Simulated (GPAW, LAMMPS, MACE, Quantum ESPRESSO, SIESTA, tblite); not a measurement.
# Amorphous In2O3 (100 atoms) in GPAW, part 2 of 2

Aim: run amorphous In2O3 (100 atoms) in GPAW and see how near its forces come to a plane-wave reference.

Program: GPAW 26.7.0; the method stands at each step. Banners, paths, timers and routine set-up lines are dropped from the logs unmarked, and long logs keep their key lines alone; longer cuts are marked.

So far. Step 3 (PBE, LCAO szp(dzp), h 0.18 Å): Against the first run (27 %), the force difference from the reference is 36 %, with 1100 basis functions against 1700: the smaller basis costs accuracy. Step 4 (PBE, LCAO dzp, h 0.18 Å, other mixer settings): Against the first run (27 %), the force difference from the reference is 27 %: another solver or mixer reaches the same state.

**5. PBE, LCAO dzp, h 0.22 Å**

Method: Kohn-Sham DFT, PBE, PAW, atomic orbitals (dzp).

Input file run.py:

```python
import numpy as np
from ase.io import read
from gpaw import GPAW, FermiDirac

atoms = read("structure.xyz")
atoms.calc = GPAW(
    mode="lcao",
    basis="dzp",
    h=0.22,
    xc="PBE",
    kpts={"size": (1, 1, 1), "gamma": True},
    occupations=FermiDirac(0.05),
    maxiter=200,
    symmetry={"point_group": False},
    txt="gpaw.txt",
)
energy = atoms.get_potential_energy(force_consistent=True)
forces = atoms.get_forces()
print(f"energy {energy:.6f} eV")
print("forces (eV/A)")
for i, (a, f) in enumerate(zip(atoms, forces)):
    print(f"{i:4d} {a.symbol:2s} {f[0]:10.5f} {f[1]:10.5f} {f[2]:10.5f}")
print(f"Fermi level {atoms.calc.get_fermi_level():.4f} eV")
for k in range(len(atoms.calc.get_ibz_k_points())):
    for s in range(atoms.calc.get_number_of_spins()):
        e = atoms.calc.get_eigenvalues(kpt=k, spin=s)
        n = np.searchsorted(e, atoms.calc.get_fermi_level())
        print(f"k {k} spin {s} levels about the Fermi level:", np.round(e[max(n - 6, 0):n], 4).tolist(), "|", np.round(e[n:n + 6], 4).tolist())
```

Input file structure.xyz:

```xyz
100
Lattice="11.18690 0.00000 0.00000 0.00000 11.18690 0.00000 0.00000 0.00000 11.18690" Properties=species:S:1:pos:R:3 pbc="T T T"
[... 100 atom lines left out: the same atoms as in the first run ...]
```

Started as:

```bash
$ OMP_NUM_THREADS=1 python run.py > output.txt
```

What it wrote:

```text
energy -506.796158 eV
forces (eV/A)
   0 In    0.30640    0.06786   -0.24983
   1 In   -0.16465   -0.06383    0.39600
   2 In    0.47754    0.11323    0.35622
   3 In    0.27885    0.00718    0.87197
   4 In   -0.53681    0.30166   -0.32998
   5 In    0.27266   -0.09294   -0.23805
   6 In   -0.25757   -0.41658   -0.05434
   7 In   -0.19277   -0.00953    0.01372
   8 In    0.35013   -0.10388    0.03166
   9 In    0.21275    0.15045    0.16350
  10 In   -0.08361    0.05291   -0.32337
  11 In    0.45127   -0.33296   -0.38350
[...]
95 O     0.30748    0.35042    0.08345
  96 O    -0.12043    0.31589    0.22438
  97 O    -0.10621   -0.17817   -0.27958
  98 O     0.04040   -0.30877   -0.01862
  99 O    -0.25318    0.22096   -0.01666
Fermi level 5.1465 eV
k 0 spin 0 levels about the Fermi level: [4.8224, 4.8474, 4.8626, 4.8728, 4.9128, 4.951] | [5.3019, 7.7669, 7.9709, 8.0126, 8.0443, 8.1434]
```

gpaw.txt:

```text
Input parameters:
  mode=LCAO(),
  basis={'default': 'dzp'},
  h=0.22,
  kpts=MonkhorstPack(size=(1, 1, 1), gamma=True),
  maxiter=200,
  occupations=Occupations(name='fermi-dirac', width=0.05, fixmagmom=False),
  symmetry=Symmetry(point_group=False),
  xc=XC(name='PBE')
[... lines left out ...]
  Fermi-Dirac:
[... lines left out ...]
convergence criteria:
- Maximum [total energy] change in last 3 cyles: 0.0005 eV / valence electron
[... lines left out ...]
Converged in 12 steps
[... lines left out ...]
  Free energy:    -506.796158
[... lines left out ...]
Fermi level: 5.147
[... lines left out ...]
|          0 |       -13.037 |     2.000 |
|        ... |               |           |
|        432 |         4.787 |     1.998 |
|        433 |         4.800 |     1.998 |
[...]
|        447 |         8.719 |     0.000 |
|        ... |               |           |
|        531 |        14.465 |     0.000 |
Gap: 0.351 eV
Transition (v -> c):
  (s=0, k=0, n=439, [0.00, 0.00, 0.00]) -> (s=0, k=0, n=440, [0.00, 0.00, 0.00])
No difference between direct/indirect transitions
```

Hardware: 1 thread of Arm Neoverse V2, shared host.

Numbers from this run, and their distance from the reference:

- r.m.s. force component: 0.2716 eV/Å
- r.m.s. difference of force components: 122.7 meV/Å
- longest difference of force vectors: 425 meV/Å
- force difference over r.m.s. force: 53.85 %
- slope of forces against the reference's: 1.066
- correlation of force components: 0.8939
- gap (highest filled to lowest empty level): 0.3509 eV
- energy less the same-level run's: 142.3 meV/atom
- r.m.s. force difference from the same-level run: 109 meV/Å

This is a coarse setting, run to see what it loses.

Against the first run (27 %), the force difference from the reference is 54 %: the grid matters here.

The difference per atom is largest on O (0.25 eV/Å on average, against 0.093 on In). The forces add up to 0.83 eV/Å instead of zero, usually a sign of too coarse a grid.

**6. Side by side**

Differences are against the plane-wave reference, forces as r.m.s. over components; share is that over the reference's r.m.s. force, slope the least-squares factor from reference forces to these. Total energies of different programs have different zeros and aren't compared.

| run | Δ force, r.m.s. (meV/Å) | share (%) | slope | cores | CPU time | memory (GiB) |
| --- | --- | --- | --- | --- | --- | --- |
| reference | - | - | - | 4 | 26 min | 5.4 |
| GPAW PBE, LCAO dzp, h 0.18 Å | 61.0 | 26.8 | 1.078 | 2 | - | - |
| GPAW PBE, LCAO szp(dzp), h 0.18 Å (coarse) | 82.0 | 36.0 | 1.181 | 1 | - | - |
| GPAW PBE, LCAO dzp, h 0.18 Å, other mixer settings | 61.0 | 26.8 | 1.079 | 2 | - | - |
| GPAW PBE, LCAO dzp, h 0.22 Å (coarse) | 123 | 53.9 | 1.066 | 1 | - | - |

Rows marked coarse were listed beforehand as settings not expected to be converged; some can still land near the reference.

CPU time is summed over cores on a shared host, where runs went side by side, so it is rough. Memory under MPI is the largest rank's times the ranks.

Within one program, basis, potentials and functional, energies share a zero. Each run against its twin at the usual cutoff or grid and solver:

| run | twin | Δ energy (meV/atom) | Δ force, r.m.s. (meV/Å) |
| --- | --- | --- | --- |
| GPAW PBE, LCAO dzp, h 0.18 Å, other mixer settings | LCAO dzp, h 0.18 Å | 1.0e-4 | 1.55 |
| GPAW PBE, LCAO dzp, h 0.22 Å | LCAO dzp, h 0.18 Å | 142 | 109 |

**7. Results**

```json
{
 "nearest in forces": "a tie at 27 % of 2 runs: GPAW PBE, LCAO dzp, h 0.18 Å; GPAW PBE, LCAO dzp, h 0.18 Å, other mixer settings"
}
```

The PBE runs in local orbitals, coarse settings apart, differ by 27 % in each run; basis, grid and potentials can all enter. Runs with settings chosen to be coarse differ by 36 % (GPAW PBE, LCAO szp(dzp), h 0.18 Å) to 54 % (GPAW PBE, LCAO dzp, h 0.22 Å), their programs' other errors included. Of the electronic-structure runs, GPAW PBE, LCAO dzp, h 0.18 Å, other mixer settings is among the nearest, at 27 %. GPAW PBE, LCAO szp(dzp), h 0.18 Å stiffens the forces by a factor of 1.18 while following their directions (correlation 0.967). The quench rate of 20 K/ps is many orders above laboratory rates, so the cell is likely richer in defects and strain than a real sample. The network of bonds at the start is that of the classical potential that made the cell, and needn't be the one that DFT or experiment would give. The electronic-structure runs sample only Γ, in a cell whose shortest periodic width is 11 Å.

[Also dropped from logs without a mark: logging warnings of Python, and SIESTA's first energy breakdown and zero terms.]

[Logs are printed without paths, hosts, clocks, repeated set-up lines and the standing remarks that a program may print on its own settings, such as how far it seeks lower states.]

[Hosts, paths, dates, database ids (printed as entryN), source tags and the programs' standing remarks are cut or masked in the printed files.]

[This study's Quantum ESPRESSO runs used version 7.5.]
